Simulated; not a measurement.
# Simulated STM of V monolayer on Hf(0001), started ferromagnetic, part 2 of 4

Wanted: filled- and empty-state images of V monolayer on Hf(0001), started ferromagnetic.

Plane-wave DFT, PBE, built-in PAW (the session's first sound run).

So far. Step 2 (Relaxation): The work function of the upper face is 3.53 eV.

In doubt: warnings of the run leave room for a lower electronic state, so energies may not be the lowest and differences between runs may mislead.

### Step 3. Images and spectra

This step: plane-wave DFT, PBE, built-in PAW; Tersoff-Hamann images.

In the Tersoff-Hamann model the current follows the density of the states between the Fermi level and the bias, at the tip's place. That density is a faint tail, so the mesh is dense, empty bands are added and converged tightly, and narrow windows give the spectrum.

File input.yaml:

```yaml
crystal:
  lattice:
    - [6.4, 0.0, 0.0]
    - [1.6, 2.7712812921, 0.0]
    - [0.0, 0.0, 26.9338752]
  atoms:
    - { symbol: Hf, position: [0.0, 0.0, 0.3155877102] }
    - { symbol: Hf, position: [0.5, 0.0, 0.3155877102] }
    - { symbol: Hf, position: [0.33333333, 0.66666667, 0.4095660174] }
    - { symbol: Hf, position: [0.83333333, 0.66666667, 0.4095660174] }
    - { symbol: Hf, position: [-1.02e-08, 1.02e-08, 0.5036611093] }
    - { symbol: Hf, position: [0.4999999898, 1.02e-08, 0.5036611093] }
    - { symbol: Hf, position: [0.3333333131, 0.6666666869, 0.6016940558] }
    - { symbol: Hf, position: [0.8333333131, 0.6666666869, 0.6016940558] }
    - { symbol: V, position: [-1.77e-08, 1.77e-08, 0.6779653488], spin: 3.0 }
    - { symbol: V, position: [0.4999999823, 1.77e-08, 0.6779653488], spin: 3.0 }
magnetization:
  spin_polarized: true
kpoints:
  mp_grid: { grid: [12, 24, 1] }
hamiltonian:
  xc: pbe
scf:
  occupations: { method: fermi_dirac, width: 0.05 }
  convergence: { dr2_threshold: 1.0e-09 }
  n_extra_bands: 22
efield:
  axis: 3
  dipole_correction: true
  ramp_position: 0.97
  ramp_width: 0.06
output:
  band_densities:
    - { e_range: [-0.05, 0] }
    - { e_range: [-0.4, 0] }
    - { e_range: [-1.2, 0] }
    - { e_range: [0, 0.05] }
    - { e_range: [0, 0.4] }
    - { e_range: [0, 1.2] }
    - { e_range: [-2.0, -1.8] }
    - { e_range: [-1.8, -1.6] }
    - { e_range: [-1.6, -1.4] }
    - { e_range: [-1.4, -1.2] }
    - { e_range: [-1.2, -1.0] }
    - { e_range: [-1.0, -0.8] }
    - { e_range: [-0.8, -0.6] }
    - { e_range: [-0.6, -0.4] }
    - { e_range: [-0.4, -0.2] }
    - { e_range: [-0.2, 0.0] }
    - { e_range: [0.0, 0.2] }
    - { e_range: [0.2, 0.4] }
    - { e_range: [0.4, 0.6] }
    - { e_range: [0.6, 0.8] }
    - { e_range: [0.8, 1.0] }
    - { e_range: [1.0, 1.2] }
    - { e_range: [1.2, 1.4] }
    - { e_range: [1.4, 1.6] }
    - { e_range: [1.6, 1.8] }
    - { e_range: [1.8, 2.0] }
  band_residual_tolerance: 0.0001
  dos: { projected: true, e_range: [-5, 4] }
  write_potential: true
  write_density: true
  volumetric_format: npy
```

On the command line:

```
$ dft run input.yaml --threads 4 --pin off --max-ram 6144MiB --backend cpu --events-out ev --progress --plain --runs-dir out
```

Numbers of over 12 decimals in the logs are rounded to 6 here.

The log of the run:

```text
Warning: the band count 139 (scf.n_extra_bands) hosts the net moment |M| = 6.0000 μB (N_el = 234) but caps the reachable moment at 2·n_bands − N_el = 44.0000 μB, below the 144 bands that the automatic rule leaves for it — a moment growing past the seed, or the majority channel's smearing tail, pins there with fewer empty majority states than that count leaves; raise or omit scf.n_extra_bands unless the cap is intended
[...]
Crystal: 10 atoms, lattice volume = 477.705 Å³
Basis set: ecut = 420 eV, 9399 PW (Γ)
Bands: 139, of which v1, the nominal top of the filled ones, is band 117 counted from 1 (116 counted from 0)
Symmetry: 4 space group operations
k-points: 85 of 288 (time reversal used)
[...]
Starting moments: Σ|m| = 6 μB on 2 of 10 sites
[...]
SCF iter   1: F=—  HF=-131595.026183 eV  |F-HF|=—  |Δ(HF+E_count)|=         —  Δρ=2.81e-2 (↑2.81e-2 ↓2.29e-2)  dr2=9.56e1  dr2_m=1.63e0  M=4.080 μB ∫|m|=4.522 μB  β_m=0.94  ethr=3.10e-3  p=-0.000 e·Å  D=-4.16e-7 V/Å  ΔV_dip=0.00 eV  dr2_dipole=2.31e1  V_vac-E_F(+/−)=6.77/6.77 eV  ⟨swp⟩=6.9  Hψ=77184  notcnv=0  defer=35
[...]
SCF iter  31: F=-131590.188554 eV  HF=-131590.188554 eV  |F-HF|=5.53e-10  |Δ(HF+E_count)|=   2.01e-9  Δρ=1.43e-7 (↑1.27e-7 ↓1.43e-7)  dr2=8.15e-10  dr2_m=3.27e-11  M=4.246 μB ∫|m|=5.734 μB  ethr=1.00e-12  p=0.085 e·Å  D=3.22e-2 V/Å  ΔV_dip=-0.87 eV  dr2_dipole=9.65e-17  V_vac-E_F(+/−)=3.51/4.37 eV  ⟨swp⟩=14.6  Hψ=126449  notcnv=0
SCF 1 converged in 31 iterations: F = -131590.188554 eV  dr2 = 8.15e-10
[...]
at 2 of the mixer's solves, the last at iteration 27, it left a direction of its history that read negative out of its fit and stepped the other way along it
[...]
WARN: The input density's exchange-correlation potential varies sharply where the density is thin. Do not read a vacuum level from v_tot or v_xc, or from such a field of the output density. On a cell that repeats whose density bears no net charge and no dipole along the vacuum's axis use v_es (v_loc + v_h of the components); under efield.dipole_correction with no amplitude use v_es + v_field, which holds any external [...]
NSCF: frozen V_eff on 85 k-points
efield: sawtooth ramp at fractional position 0.9700 (kept from the solve that this one continues, or follows in the run), width 0.0600; the density the first Hamiltonian is built on has a dipole p = 0.085 e·Å; the dipole correction subtracts the counter field D = 3.22e-2 V/Å, which shifts the + side's vacuum level by -0.87 eV against the − side's; the planar-averaged density in the ramp window peaks in size at 1.7e-6 e/Å³
SCF converged after 31 iterations
the last check of whether an eigenvalue changes by more than its tolerance under the output density was not made (no_room)
Magnetization: 4.2456 μB (119.1228 up, 114.8772 down)
Absolute magnetization: 5.7449 μB (∫|ρ↑−ρ↓|, with the PAW one-centre terms)
[...]
Per-site moments (μB) at R_I (Å): [(-0.060512, 1.292666), (-0.060512, 1.292666), (-0.015776, 1.292666), (-0.015776, 1.292666), (0.020237, 1.293715), (0.020237, 1.293715), (-0.067812, 1.139681), (-0.067812, 1.139681), (1.932477, 1.139681), (1.932477, 1.139681)]
Free energy (F): -131590.188554 eV
[...]
Internal energy: -131590.096915 eV  (E = F + TS)
E sigma→0 (E₀):  -131590.142735 eV
Entropy (-TS):   -0.091638 eV (-9.164 meV/atom)
Fermi energy:    6.278763 eV
Dipole field:    D = 0.032157 V/Å  (p = 0.084893 e·Å, saw-weighted, corrected)
Work function:   Φ+ = 3.5068 eV   Φ− = 4.3729 eV
[...]
--- Band table (eV; the first three rows and the last of 170) ---
  k-point 0 ↑: bands = [... 113 lower, 5.8086, 5.9013, 6.1397, 6.1397, 6.2806, 6.6245, 6.6258, 6.7606, ... 18 higher]
  k-point 1 ↑: bands = [... 113 lower, 5.8362, 5.8933, 6.1195, 6.1533, 6.2764, 6.6061, 6.6160, 6.7176, ... 18 higher]
  k-point 2 ↑: bands = [... 113 lower, 5.8323, 5.8646, 6.0871, 6.1946, 6.2699, 6.5066, 6.5421, 6.6849, ... 18 higher]
  k-point 84 ↓: bands = [... 113 lower, 5.6028, 5.9669, 5.9669, 6.3199, 6.3199, 6.5928, 6.5928, 6.7159, ... 18 higher]
--- Band densities, each state counted as filled ---
  window                                       electrons  max residual (eV)  cut levels
  e_range: [-0.05, 0]                0.479167 + 0.250000             3.2e-6           0
  e_range: [-0.4, 0]                 2.878472 + 2.635417             3.2e-6           0
  e_range: [-1.2, 0]                 9.920139 + 7.618056             3.2e-6           0
  e_range: [0, 0.05]                 0.406250 + 0.187500             3.9e-6           0
  e_range: [0, 0.4]                  2.829861 + 2.472222             8.9e-6           0
  e_range: [0, 1.2]                  9.215278 + 9.190972             5.0e-5           0
  e_range: [-2, -1.8]                0.444444 + 1.256944             1.4e-6           0
  e_range: [-1.8, -1.6]              0.760417 + 0.680556             1.0e-6           0
  e_range: [-1.6, -1.4]              1.375000 + 0.524306             1.5e-6           0
  e_range: [-1.4, -1.2]              1.718750 + 1.201389             1.6e-6           0
  e_range: [-1.2, -1]                1.725694 + 1.496528             2.3e-6           0
  e_range: [-1, -0.8]                1.579861 + 1.000000             2.3e-6           0
  e_range: [-0.8, -0.6]              1.760417 + 1.329861             2.1e-6           0
  e_range: [-0.6, -0.4]              1.975694 + 1.156250             2.1e-6           0
  e_range: [-0.4, -0.2]              1.725694 + 1.645833             2.4e-6           0
  e_range: [-0.2, 0]                 1.152778 + 0.989583             3.2e-6           0
  e_range: [0, 0.2]                  1.288194 + 0.892361             8.4e-6           0
  e_range: [0.2, 0.4]                1.541667 + 1.579861             8.9e-6           0
  e_range: [0.4, 0.6]                1.635417 + 1.260417             4.3e-5           0
  e_range: [0.6, 0.8]                1.437500 + 1.690972             3.5e-5           0
  e_range: [0.8, 1]                  1.281250 + 1.444444             4.8e-5           0
  e_range: [1, 1.2]                  2.031250 + 2.322917             5.0e-5           0
  e_range: [1.2, 1.4]                1.163194 + 2.548611             6.0e-6           0
  e_range: [1.4, 1.6]                1.812500 + 1.604167             6.8e-6           0
  e_range: [1.6, 1.8]                1.034722 + 1.631944             4.4e-6           0
  e_range: [1.8, 2]                  1.177083 + 0.947917             7.7e-6           0
```

It took 14 min on 4 threads of Intel Xeon 6975P-C (Granite Rapids), shared host; peak memory 5.1 GiB; 52 min of CPU time.

Reading the cycles: dr2 is the Hartree energy of the density residual (eV), the measure of convergence; HF is the Harris–Foulkes estimate of the energy, which meets the free energy F at convergence.

This step gave:

```yaml
energy_at_zero_smearing: -131590.1427 eV
total_moment: 4.246 μB
work_function_upper_face: 3.507 eV
work_function_lower_face: 4.373 eV
dipole_along_the_normal: 0.08489 e·Å
decay_constant_at_minus_0p05_v: 0.8629 Å⁻¹
decay_constant_at_minus_0p4_v: 0.9841 Å⁻¹
decay_constant_at_minus_1p2_v: 1.046 Å⁻¹
decay_constant_at_plus_0p05_v: 0.8850 Å⁻¹
decay_constant_at_plus_0p4_v: 0.9212 Å⁻¹
decay_constant_at_plus_1p2_v: 0.8482 Å⁻¹
step_between_the_vacuum_levels: -0.8661 eV
```

Tip height over the top atom over a1 and a2. Constant current at the density 5.037e-05 e/Å^3, sample bias +0.05 V.

Ten even steps from '0' (2.94 Å) to '9' (3.08 Å):
```
99864212478998642124689
99864212468998752113579
89864211357898753112478
88864211246888753112467
77764211135777653111356
67664210124567653101245
55654210013456543100134
44543210012345442100123
33433210011234432100012
22332211011223322110112
12222111111112221111111
11111111111111111111111
11000112222111001122222
21000112333210000123332
31000013444321000123443
42100013455431000134554
53100023566542000134565
64210023567653100135676
75310024677764200135777
86421024678875310135788
87531113689986421135789
98642113689987521135799
99752113579997531125799
99853113579998642124789
```
Columns: a1 from 0 to 0.978; rows upwards: a2 from 0 to 0.958.

Tip height over the top atom over a1 and a2. Constant current at the density 3.543e-04 e/Å^3, sample bias +0.4 V, tip polarisation 0.4 along the up spin.

Ten even steps from '_' (2.94 Å) to '@' (3.07 Å):
```
@@@@%%**==::::--==##%%@@@@%%##==--::::==**%%@@
@@@@%%**==--::::==**%%@@@@%%##++--::::==**##@@
@@@@%%**++--::::--++##%%@@%%##++--::::--++##%%
%%%%%%**++--::::--==**%%%%%%##++--::::::==**##
######**++--::::::==++######**++--::::::--++**
**##****==--::::::--==****##**++--::::::--==++
++****++==--::..::::==++++**++==--::::..::--==
====++====--::....::--====++====--::::..::----
----====--::::::..::::----====----::::..::::--
::::----::::::::::::::::::----::::::::::::::::
::::::::::::::::::::::::::::::::::::::::::::::
::..........::::::::::::..........::::::::::::
::....__....::::------::....____..::::------::
::..______..::----==--::....______..::--==----
--::________::--======--::..______..--========
==::..______::--==++++==--..______..--==++++==
++--::______::--++****++==::______..--++****++
**==::..____::==++**##**++--..____..--++**##**
##++--..____::==**##%%##**==::____..--++##%%##
%%**==::....::==**##%%%%##++--..__..--++##%%%%
@@##++--....::==**%%@@@@%%**==::....--++##%%@@
@@%%**==::..::--**%%@@@@%%##++::....--++##@@@@
@@@@##++--::::--++##@@@@@@%%++--::::--++##@@@@
@@@@%%**--::::--++##@@@@@@%%**==::::::==##%%@@
```
Columns: a1 from 0 to 0.978; rows upwards: a2 from 0 to 0.958.

Tip height over the top atom over a1 and a2. Constant current at the density 2.420e-03 e/Å^3, sample bias +1.2 V.

Ten even steps from '_' (2.986 Å) to '@' (3.017 Å):
```
@@@@%%**==::::::==##%%@@@@%%**==::::::==**%%@@
@@@@%%**==::..::--**%%@@@@%%##==::....--++##@@
@@@@%%**==::....--++##%%@@%%##++::....::==**%%
%%%%%%**==::____::==**%%%%%%##++::..__..--++##
##%%##**==::____..--++##%%%%**++::..____::==**
**####**==::______::==**####**==::..____..--++
++****++==::______..--++******==::..______::==
==++**++==::________::==++**++==::..______..--
--==++==--::..______..--==++++==::..______..::
::======--::..______..::--====--::..______..::
::----==--::..______..::----==--::....____..::
::--------::::........::::------::::........::
::::------::::::::::::::::--------::::::..::::
::------------::::::::::------------::::::::::
------::::------------------::::--------------
==----::::----====++======----::----======++==
++==----::----==++****++====--::----==++++**++
**++==--::----++****##**++==--------==++**##**
##**++--------++**######**++==------==**######
%%##++==------++**%%%%%%##**==------==**##%%%%
@@%%**==------++**%%@@@@%%##++------==**%%@@@@
@@%%##++--::--==**%%@@@@@@##++--::--==**%%@@@@
@@@@##++--::::==**%%@@@@@@%%**==::::--++##@@@@
@@@@%%**==::::--++##@@@@@@%%**==::::--++##@@@@
```
Columns: a1 from 0 to 0.978; rows upwards: a2 from 0 to 0.958.

Tip height over the top atom over a1 and a2. Constant current at the density 3.916e-05 e/Å^3, sample bias -0.05 V.

Ten even steps from '0' (2.94 Å) to '9' (3.09 Å):
```
99863212468998642124689
99864211368998742113579
99864211357898752112468
88864210246788753101367
77764200135777653101246
67664200024567643100135
56654200013456542100124
44543200002345442100013
33433210001234432100012
22332110001223322100011
12222110001112221110011
11111111111111111111111
11101111222111011112221
21000112332210000122332
31000013343321000123443
42100023455431000134554
53200023566542100134565
64310024567653100135676
75320024677764210135777
86421124678875310135788
97531124689986421135789
98642113689987521135799
99752113579997531125799
99853113579998642124689
```
Columns: a1 from 0 to 0.978; rows upwards: a2 from 0 to 0.958.

Density over a1 and a2. Constant height 5 Å over the top atom, sample bias -0.05 V.

Ten even steps from '0' (1.23 × 1e-6 e/Å³) to '9' (1.25 × 1e-6 e/Å³):
```
99753212368998632123579
99763212357998642113479
88764211246898642112468
78764210235787642101356
67654200134677643101246
56653200023566543100134
45543200012355532100123
34443200002334432100013
23333210001233332100012
22332210001123322100011
12222110001112222110011
11111111111111111111111
11111112221111111122211
21111122222211111122222
21100123333221001123333
32100123344321101233443
43210123455432101234554
54211123566543111234666
65321123567653211235677
76421123578764311235688
87532123578875321235689
98632123579986421135689
98642123579997532124689
99753213469997532124689
```
Columns: a1 from 0 to 0.978; rows upwards: a2 from 0 to 0.958.

Local density of states 4 A over the top atom against energy, zero at the Fermi level; values in e/(Å³ eV):

```csv
energy (eV),mean over the cell,over the first top atom,over the second top atom,over V (atom 9),over Hf (atom 7)
-1.90,1.2e-5,1.2e-5,1.2e-5,1.2e-5,1.2e-5
-1.70,5.1e-6,4.7e-6,4.7e-6,4.7e-6,5.3e-6
-1.50,1.6e-5,1.6e-5,1.6e-5,1.6e-5,1.5e-5
-1.30,5.0e-5,4.9e-5,4.9e-5,4.9e-5,5.0e-5
-1.10,6.9e-5,6.7e-5,6.7e-5,6.7e-5,6.8e-5
-0.90,7.4e-5,7.1e-5,7.1e-5,7.1e-5,7.3e-5
-0.70,6.9e-5,6.3e-5,6.3e-5,6.3e-5,7.5e-5
-0.50,8.2e-5,7.0e-5,7.0e-5,7.0e-5,9.2e-5
-0.30,5.1e-5,4.6e-5,4.6e-5,4.6e-5,5.7e-5
-0.10,6.7e-5,6.9e-5,6.9e-5,6.9e-5,6.6e-5
-0.03,1.5e-4,1.5e-4,1.5e-4,1.5e-4,1.5e-4
0.03,1.8e-4,1.9e-4,1.9e-4,1.9e-4,1.8e-4
0.10,9.1e-5,9.5e-5,9.5e-5,9.5e-5,9.0e-5
0.30,2.2e-4,2.3e-4,2.3e-4,2.3e-4,2.2e-4
0.50,5.5e-4,5.6e-4,5.6e-4,5.6e-4,5.4e-4
0.70,4.0e-4,4.1e-4,4.1e-4,4.1e-4,3.9e-4
0.90,5.4e-4,5.5e-4,5.5e-4,5.5e-4,5.3e-4
1.10,5.2e-4,4.9e-4,4.9e-4,4.9e-4,5.3e-4
1.30,6.4e-4,6.3e-4,6.3e-4,6.3e-4,6.5e-4
1.50,0.00133,0.00138,0.00138,0.00138,0.00131
1.70,6.0e-4,6.3e-4,6.3e-4,6.3e-4,5.9e-4
1.90,4.4e-4,4.6e-4,4.6e-4,4.6e-4,4.2e-4
```

Spin polarisation of the vacuum states at 4 A against energy, zero at the Fermi level:

```csv
energy (eV),mean over the cell,over the first top atom,over the second top atom,over V (atom 9),over Hf (atom 7)
-1.90,-0.686,-0.712,-0.712,-0.712,-0.667
-1.70,0.0160,-0.0783,-0.0776,-0.0783,0.0173
-1.50,0.928,0.913,0.913,0.913,0.922
-1.30,0.930,0.912,0.912,0.912,0.931
-1.10,0.954,0.942,0.942,0.942,0.953
-0.90,0.935,0.912,0.912,0.912,0.943
-0.70,0.758,0.693,0.694,0.693,0.786
-0.50,0.552,0.471,0.471,0.471,0.572
-0.30,-0.480,-0.607,-0.606,-0.607,-0.417
-0.10,0.291,0.289,0.289,0.289,0.285
-0.03,0.955,0.949,0.949,0.949,0.958
0.03,-0.0451,-0.0364,-0.0364,-0.0364,-0.0536
0.10,-0.187,-0.175,-0.175,-0.175,-0.195
0.30,-0.0292,-0.00984,-0.00991,-0.00984,-0.0388
0.50,0.560,0.573,0.573,0.573,0.553
0.70,-0.231,-0.196,-0.196,-0.196,-0.247
0.90,-0.557,-0.542,-0.542,-0.542,-0.566
1.10,0.463,0.558,0.557,0.558,0.430
1.30,-0.251,-0.223,-0.223,-0.223,-0.279
1.50,-0.268,-0.257,-0.257,-0.257,-0.279
1.70,0.153,0.162,0.162,0.162,0.134
1.90,0.761,0.749,0.749,0.749,0.758
```

States from 0 to 0.4 eV. Planar mean of the window's density against height over the top atom:

```csv
height over the top atom (Å),planar mean of the window's density (e/Å³)
1.50,0.00424
1.75,0.00296
2.00,0.00202
2.25,0.00135
2.50,8.9e-4
2.75,5.8e-4
3.00,3.8e-4
3.25,2.4e-4
3.50,1.6e-4
3.75,1.0e-4
4.00,6.3e-5
4.25,4.0e-5
4.50,2.5e-5
4.75,1.5e-5
5.00,9.5e-6
5.25,5.9e-6
5.50,3.6e-6
5.75,2.2e-6
6.00,1.4e-6
6.25,8.5e-7
6.50,5.2e-7
6.75,3.2e-7
7.00,2.0e-7
```

Projected DOS per atom over height of the atomic layer and energy from the Fermi level. Layers: Hf2 Hf2 Hf2 Hf2 V2 from below.

Values in states/eV, 22 rows by 5 columns, each cell a mean:
```
1.01 1.00 1.02 0.96 1.20
0.78 1.21 1.07 1.10 1.94
0.94 1.30 1.26 1.46 2.65
1.59 1.72 1.43 1.60 3.01
1.87 1.40 1.24 0.79 1.73
1.57 1.05 1.59 1.10 1.82
2.09 0.84 0.98 0.67 1.02
1.85 0.76 0.92 0.59 1.69
1.19 0.87 1.26 1.22 3.48
1.25 1.33 1.39 1.07 1.72
1.55 1.59 1.26 1.22 1.60
0.73 0.74 0.78 1.14 1.66
0.47 0.67 0.75 1.25 0.78
0.71 0.95 0.90 1.14 0.88
0.80 0.90 0.74 0.94 0.70
0.64 0.77 0.66 0.80 0.42
0.50 0.78 0.76 0.68 0.32
0.41 0.58 0.59 0.48 0.21
0.33 0.40 0.41 0.33 0.16
0.26 0.25 0.28 0.27 0.11
0.24 0.22 0.26 0.24 0.10
0.20 0.18 0.21 0.20 0.08
```
Columns: height of the atomic layer (Å) from 8.5 to 18.3 (not evenly spaced); rows upwards: energy from the Fermi level (eV) from -4.97 to 2.24.

Site moment by atom:

```csv
atom,site moment (μB)
Hf1,-0.06
Hf2,-0.06
Hf3,-0.02
Hf4,-0.02
Hf5,0.02
Hf6,0.02
Hf7,-0.07
Hf8,-0.07
V9,1.93
V10,1.93
```

(Continued in part 3 of 4.)

[Logs are printed without paths, hosts, clocks, repeated set-up lines and the standing remarks that a program may print on its own settings, such as how far it seeks lower states.]

[Hosts, paths, dates, database ids (printed as entryN), source tags and the programs' standing remarks are cut or masked in the printed files.]
